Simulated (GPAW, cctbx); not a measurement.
# Sc2Pb: deformation density and structure factors from DFT

Aim: compute the bonding part of the density of Sc2Pb, find which reflections carry it, and see how it biases an ordinary refinement.

The cell comes from substitution in a known structure type and wasn't matched to any measured phase. All numbers below are calculated.

## 1. Relax the structure

The density hangs on the geometry, so cell and atoms are relaxed first, with the symmetry held. The cutoff is set higher than for the density because stress converges slowly with plane waves.

Settings: GPAW 26.7.0, PBE, 570 eV, 4×4×4 k-points, Fermi–Dirac width 0.1 eV, BFGS to 0.03 eV/Å.

```text
cell
1.0
     0.000000000    3.925000000    3.925000000
     3.925000000    0.000000000    3.925000000
     3.925000000    3.925000000    0.000000000
Pb Sc
2 4
Direct
0.750000000 0.750000000 0.750000000
0.500000000 0.500000000 0.500000000
0.125000000 0.625000000 0.125000000
0.125000000 0.125000000 0.625000000
0.625000000 0.125000000 0.125000000
0.125000000 0.125000000 0.125000000
```

```console
$ OMP_NUM_THREADS=1 mpirun -n 4 gpaw python run.py > gpaw.log
```

```text
BFGS:    0      -25.014556        2.039698
BFGS:    1      -25.186371        1.883570
BFGS:    2      -25.866149        1.148760
BFGS:    3      -26.239486        0.513664
BFGS:    4      -26.341546        0.045146
BFGS:    5      -26.342515        0.002216
cell  5.9952 5.9952 5.9952  60.00 60.00 60.00
volume 152.371 A^3, largest force 0.000 eV/A, largest stress 0.01 GPa
```

The cell moved far, while the k-mesh and basis were chosen for the start, so the final shape may be somewhat biased.

After 5 steps the volume has changed by +26.0 % and the energy by -1.328 eV; the largest stress left is 0.01 GPa. It took 2.7 min on 4 cores of Arm Neoverse V1 (shared host), peak memory 1.1 GiB.

Relaxed structure: Fd-3m (no. 227, origin choice 1), a = 8.4785 Å, b = 8.4785 Å, c = 8.4785 Å, α = 90.00°, β = 90.00°, γ = 90.00°.

| atom | mult. | x | y | z |
| --- | --- | --- | --- | --- |
| Pb1 | 8 | 1/4 | 3/4 | 3/4 |
| Sc1 | 16 | 3/8 | 1/8 | 7/8 |

## 2. The all-electron density

X-rays see the whole electron density, so the PAW density is rebuilt with its core regions. Subtracting spherical free atoms from the same code cancels the cores and leaves the deformation density Δρ, the part due to bonding.

Settings: PBE, 450 eV, 5×5×5 k-points, Fermi–Dirac width 0.1 eV; primitive cell of 6 atoms.

```console
$ OMP_NUM_THREADS=1 mpirun -n 4 gpaw python run.py > gpaw.log
```

```text
|iter:   1|       0s |  -27.078907 | +0.77 |       |
|iter:   2|       2s |  -26.906061 | -0.20 | -1.34 |
|iter:   3|       3s |  -26.194248 | -0.24 | -1.40 |
...
|iter:  35|      36s |  -26.159144c| -7.12 | -6.73c|
|iter:  36|      37s |  -26.159144c| -7.31 | -6.82c|
|iter:  37|      37s |  -26.159144c| -7.42c| -6.74c|
```

```text
grid (60, 60, 60)  electrons 248.000  moved by bonding 1.106 e
deformation density beyond 0.5 A of the nuclei: max 0.071, min -0.041 e/A^3
atom        x       y       z   Voronoi charge  moment
Pb1    0.2500  0.2500  0.2500     -0.002       0.00
Pb2    0.0000  0.0000  0.0000     -0.002       0.00
Sc3    0.6250  0.1250  0.6250      0.001       0.00
Sc4    0.6250  0.6250  0.1250      0.001       0.00
Sc5    0.1250  0.6250  0.6250      0.001       0.00
Sc6    0.6250  0.6250  0.6250      0.001       0.00
mean inner potential of superposed free atoms 19.347 V
total magnetic moment 0.000 muB
```

Deformation density in a plane through the shortest contact of the Sc atom at the origin, in 0.01 e/Å³ (clipped at ±99); x from -1.6 to 4.6 Å, y from 2.4 down to -2.4 Å:

```text
  .   .  -1  -3  -1   0   0   0   0   0   0  -1  -3  -1   .   .
  4   2  -3  -2  -1   0   0   0   0   0   0  -1  -2  -3   2   4
  3   2   0  -1  -1  -1   0   0   0   0  -1  -1  -1   0   2   3
  5   4   2  -1  -2  -2  -1   0   0  -1  -2  -2  -1   2   4   5
  5   5   3   0  -2  -4  -3  -1  -1  -3  -4  -2   0   3   5   5
  4   4   4   1   .   1  -3  -1  -1  -3   1   .   1   4   4   4
  1   1   1   .   .  -5   0   1   1   0  -5   .   .   1   1   1
 -1  -1  -3   1   .   4   3   4   4   3   4   .   1  -3  -1  -1
 -1  -1  -3  -3  -2   0   4   5   5   4   0  -2  -3  -3  -1  -1
  0  -1  -2  -2  -2   0   2   5   5   2   0  -2  -2  -2  -1   0
  0   0   0  -1  -1  -1   1   3   3   1  -1  -1  -1   0   0   0
  0   0   0   0  -1  -2  -2   3   3  -2  -2  -1   0   0   0   0
  0   0   0   0  -1  -3   1   .   .   1  -3  -1   0   0   0   0
```

Atoms in or within 0.15 Å of the plane: Sc (0.0, 0.0), Sc (3.0, 0.0) Å. Dots mark points within about 0.45 Å of a nucleus; large values next to them are atomic features.

Hardly any net charge crosses the Voronoi midplanes, which need not mean no transfer: free-atom tails already reach into the neighbours' cells. Along the shortest contact from the Sc atom at the map's origin, Sc–Sc at 3.00 Å, Δρ is +0.01 e/Å³ at the midpoint and highest, +0.02, 0.67 Å from Sc (points within 0.5 Å of a nucleus left out): little piles up between the atoms, as is usual in a metallic crystal, which this run finds. Point values carry grid noise of about 0.01 e/Å³. The run needed 37 iterations, 45 s.

## 3. From the density to structure factors

The Fourier components of Δρ, added to those of the free atoms, give the static X-ray structure factors; the Mott–Bethe relation turns them into the Fourier components V of the potential that fast electrons feel.

```text
static structure factors of the conventional cell: F in electrons, V (Mott-Bethe) in volts
   h  k  l      d  |F| table  |F| free   |F| DFT   change   |V| free  |V| DFT  change %
   1  1  1  4.8951   291.896   291.148   290.072   -1.076     0.849    1.043     22.8
   0  2  2  2.9976   578.081   577.739   578.881    1.143     5.289    5.211     -1.5
   1  3  1  2.5564   517.483   517.055   515.658   -1.397     5.642    5.711      1.2
   2  2  2  2.4475   240.167   239.665   238.238   -1.427     4.340    4.404      1.5
   0  4  0  2.1196   307.237   307.458   306.789   -0.669     0.424    0.446      5.3
   1  3  3  1.9451   259.222   259.268   258.548   -0.720     1.041    1.062      2.0
   2  4  2  1.7307   500.279   500.197   500.274    0.076     3.509    3.508     -0.0
   3  3  3  1.6317   444.517   444.465   444.745    0.280     3.752    3.747     -0.1
   1  5  1  1.6317   444.517   444.465   444.899    0.434     3.752    3.743     -0.2
   0  4  4  1.4988   660.106   660.131   660.486    0.355     5.607    5.601     -0.1
   1  5  3  1.4331   239.131   238.956   239.171    0.215     0.879    0.876     -0.4
   2  4  4  1.4131     0.000     0.000     0.176    0.176     0.000    0.003        -
   0  6  2  1.3406   452.653   452.499   452.623    0.123     2.750    2.749     -0.1
   3  5  3  1.2930   398.809   398.838   398.881    0.043     2.930    2.929     -0.0
```

The largest X-ray change among the ordinary reflections is -1.43 e on 222, 0.6 % of |F|. For electrons V goes as (Z − F)/g², so a change of F counts against Z − F, which is small at low angle and wherever the atoms' terms cancel: |V| of 111 moves by +22.8 % (0.85 to 1.04 V) against -0.4 % in |F|. 244 vanishes for spherical atoms and reaches 0.18 e through aspherical density alone. The tabulated Hartree–Fock atoms differ from the free DFT atoms by up to 0.75 e, so the choice of reference atom matters too.

## 4. The functional ladder

The same geometry is run with other functionals, to see whether the bonding signal is larger than the spread between approximations. Free atoms are LDA for LDA and PBE otherwise; meta-GGAs and hybrids keep PBE cores. Any other changed setting is in the row's label.

| run | ΔF 222 (e) | ΔF 131 (e) | ΔF 022 (e) | q(Pb) (e) | moved (e) | time |
| --- | --- | --- | --- | --- | --- | --- |
| PBE | -1.427 | -1.397 | +1.143 | -0.002 | 1.106 | 45 s |
| LDA | -1.264 | -1.312 | +1.119 | -0.010 | 1.049 | 50 s |
| r2SCAN | -1.843 | -1.623 | +1.422 | -0.060 | 1.323 | 5.9 min |

At the base's settings ΔF(222) spans -1.843 to -1.264 e, a spread of 41 % of the PBE value; over the three listed reflections the spread is at most 41 %, so the sign holds and the size hangs on the functional. The run marked unsound (smearing far too wide) gave no density. Times are from shared hosts.

## 5. What a spherical-atom refinement makes of it

Routine crystallography fits spherical atoms. To see the bias, intensities are simulated from tabulated atoms plus the DFT change ΔF, so that bonding alone can misfit (4716 reflections of the full sphere, merged to the counts below, to 0.5 Å, 0.5 % proportional noise plus counting noise, assumed isotropic U as listed, Δρ smeared by the mean U) and refined with cctbx over different ranges.

```csv
range,data,R1,GooF,U Pb1 (true 0.0024),U Sc1 (true 0.0039),largest shift (Å),"Δρ max, min (e/Å³)"
all data,149,0.0013,1.10,0.0024,0.0039,0.0000,"0.14, -0.16"
"low resolution, d > 0.84",39,0.0015,1.29,0.0024,0.0039,0.0000,"0.08, -0.08"
"high order, d < 0.75",99,0.0012,1.01,0.0024,0.0039,0.0000,"0.13, -0.13"
"occupancies free, d > 0.7",63,0.0013,1.12,0.0024,0.0039,0.0000,"0.10, -0.13"
```

With all data GooF is 1.10, so at this noise the bonding hardly shows; the top residual peak lies 1.39 Å from Sc and 2.03 Å from Sc. No U is off by more than 3 s.u. at low resolution. Symmetry fixes every coordinate, so the shifts are zero by construction. With Pb1 held at 1 and the scale free, the other occupancies refine to Sc1 0.998(0.001), within three s.u. of full. Reflections that vanish for spherical atoms get no phase and drop out of the difference map, which therefore understates the bond peaks.

## 6. Answer

Bonding moves 1.11 e in the primitive cell of Sc2Pb and changes the ordinary structure factors of the conventional cell in the table above by at most 1.43 e (222, 0.6 %); it gives 244, zero for spherical atoms, 0.18 e. The shortest bond, Sc–Sc, has Δρ = +0.01 e/Å³ at its midpoint, with no localised bond charge. At the base's settings ΔF(222) spans -1.843 to -1.264 e, a spread of 41 % of the PBE value; over the three listed reflections the spread is at most 41 %, so the sign holds and the size hangs on the functional. With all data GooF is 1.10, so at this noise the bonding hardly shows. Limits: static density, frozen cores, no spin–orbit coupling.

[Outputs are excerpts: Python notices, other lines and further rows are left out; steps that failed or that the build refused (PBEsol, TPSS) are not shown.]

[Logs are printed without paths, hosts, clocks, repeated set-up lines and the standing remarks that a program may print on its own settings, such as how far it seeks lower states.]
